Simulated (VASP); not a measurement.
# Work function of Au(111) from a thin slab and the bulk Fermi level

The work function of a gold contact enters the barrier to a semiconductor or a molecular layer, and gold films often expose (111) faces. A slab calculation supplies both a vacuum level and a Fermi level, but the latter belongs to a film some atomic layers thick, whereas the contact is usually thick metal. We therefore want to place the Fermi level of the bulk crystal on the energy scale of the slab.

## Joining two energy zeros

A periodic calculation fixes the electrostatic potential only up to a constant. The constant differs between the bulk cell and the slab cell, so their Fermi levels cannot be subtracted as they stand.

Deep inside a sufficiently thick slab, the charge density is that of the bulk. By Poisson's equation, the two electrostatic potentials can then differ there only by a function whose Laplacian vanishes. Parts of it that vary along the surface die out exponentially towards the interior, and a uniform field is screened by the metal. What remains is a constant, δ. The exchange-correlation potential of a gradient-corrected functional depends only on the density and its derivatives at each point, so it is the same in both places and adds nothing to δ.

The potential at an atomic core serves as a local marker. With C_b,Au for the bulk and C_s,Au for the atom nearest the middle of the slab,

δ = C_s,Au − C_b,Au

The bulk Fermi level on the slab's zero, and the work function, are

E_b′ = E_b + δ

Φ = V_vac − E_b′ = (V_vac − C_s,Au) − (E_b − C_b,Au)

The last form provides a check: a constant added to all energies of either run cancels within its own bracket. Apart from the numerical settings of the two runs, the one approximation is that the middle of the slab is taken as bulk.

## The numbers for gold

| quantity | symbol | value | unit | origin |
| --- | --- | --- | --- | --- |
| Fermi level of the bulk crystal, on that run's own zero | E_b | 9.269 | eV | computed [1] |
| vacuum level above the upper face, on the slab's zero | V_vac | 8.267 | eV | computed [1] |
| Fermi level of the slab | E_s | 2.885 | eV | computed [1] |
| distance between the slab's outer atomic planes | t | 14.17 | Å | computed [1] |
| electrostatic potential at the core of Au in the bulk | C(b,Au) | −64.0496 | eV | computed [1] |
| the same at the Au atom nearest the middle of the slab | C(s,Au) | −70.4348 | eV | computed [1] |
| core potential at the outermost atom, Au | C(s,out) | −70.0402 | eV | computed [1] |
| core potential at the Au atom of the next layer outwards | C(s,next) | −70.4194 | eV | computed [1] |

[1] Computed: VASP 6.6.1, plane waves and PAW, Kohn-Sham DFT, PBEsol.

The shift between the two zeros is

δ = −70.4348 eV − (−64.0496 eV) = −6.385 eV

Gold has only one kind of atom, so there is no average over species to take. The bulk Fermi level moves to

E_b′ = 9.269 eV + (−6.385 eV) = 2.884 eV

and the work function by the bulk reference is

Φ = 8.267 eV − 2.884 eV = 5.383 eV

## Has the middle settled?

Every input enters Φ with a factor of plus or minus one, so an error in the marker passes to the result at full size. The next layer outwards shows how much the choice of atom matters:

ΔC = C_s,next − C_s,Au = −70.4194 eV − (−70.4348 eV) = 0.015 eV

Had that layer been used as the marker, Φ would have come out lower by this amount. The outermost atom would have been a poor choice:

C_s,out − C_s,Au = −70.0402 eV − (−70.4348 eV) = 0.39 eV

Most of the disturbance thus lies in the outer part of the slab, as expected from the short screening length of a metal. The small step near the middle suggests that the marker is settled to within one or two hundredths of an eV. This is an estimate rather than a bound, since density ripples in a metal need not fade evenly from layer to layer.

## Against the slab's own Fermi level

The direct route uses the Fermi level of the film:

Φ_dir = 8.267 eV − 2.885 eV = 5.382 eV

The two Fermi levels, on the same zero, differ by

E_s − E_b′ = 2.885 eV − 2.884 eV = 0.001 eV

| quantity | this estimate | held against | unit | estimate less reference |
| --- | --- | --- | --- | --- |
| work function by the bulk reference; reference: the slab's own Fermi level | 5.383 | 5.382 (a) | eV | +0.0010 |

(a) Full calculation, as in [1].

The reference here is a second reading of the same slab calculation, not a measurement. Both routes use the same vacuum level, so the comparison tests only the placing of the Fermi level. There the routes agree. The agreement is closer than either route can claim: the bulk and slab runs use different plane-wave cutoffs and different k meshes. The meshes alone matter at a few hundredths of an eV, so the third decimal should carry no weight.

For this slab, with 14.17 Å between its outer atomic planes, the bulk reference thus confirms the direct value and does not correct it. The case for using it is that it asks only for a bulk-like density in the middle. The film's own level also depends on how its discrete subbands are filled, and on the surface states for which Au(111) is well known. It can therefore swing with thickness after the middle has largely settled.

As a prediction for a real gold face, the computed work function of about 5.4 eV also carries the error of PBEsol. For metal work functions this is roughly a few tenths of an eV, far more than the difference between the routes, and it is common to both.

## Where the formula holds

**Size.** The slab must be thick enough for its middle to be bulk-like, and the bulk crystal must have the same lattice spacing and strain as that middle. In the very thinnest films, where every atom lies at or next to a surface, this fails. The film's own Fermi level is then the physical one, and its work function varies with thickness.

**Temperature.** The calculation describes a static lattice. Thermal expansion and vibrations shift a metal's work function by roughly a few hundredths of an eV up to room temperature. The alignment still holds if both runs describe the same expanded lattice.

**Doping.** Traces of impurity in the interior hardly move the Fermi level of a metal. A concentrated alloy needs its own bulk reference. In a semiconductor the band edges are aligned in this way instead, while doping and band bending set the Fermi level.

**Coupling to other matter.** An adsorbate or a contact layer changes the surface dipole and hence V_vac, but the formula survives as long as the middle stays bulk-like. If the two faces differ, each has its own vacuum level, and the artificial field between periodic images must be removed before either is read.

Measured cost of this study's runs, whether or not they are used above (VASP, PBEsol, Au), all on 4 MPI ranks of AMD EPYC 7R13 (Zen 3), shared host:

| run | atoms | k-mesh | cutoff | wall time |
| --- | --- | --- | --- | --- |
| cell relaxation | 1 | 16×16×16 | 420 eV | 23 s |
| relaxation of atoms | 7 | 12×12×1 | 320 eV | 2.8 min |
| SCF | 7 | 12×12×1 | 320 eV | 57 s |
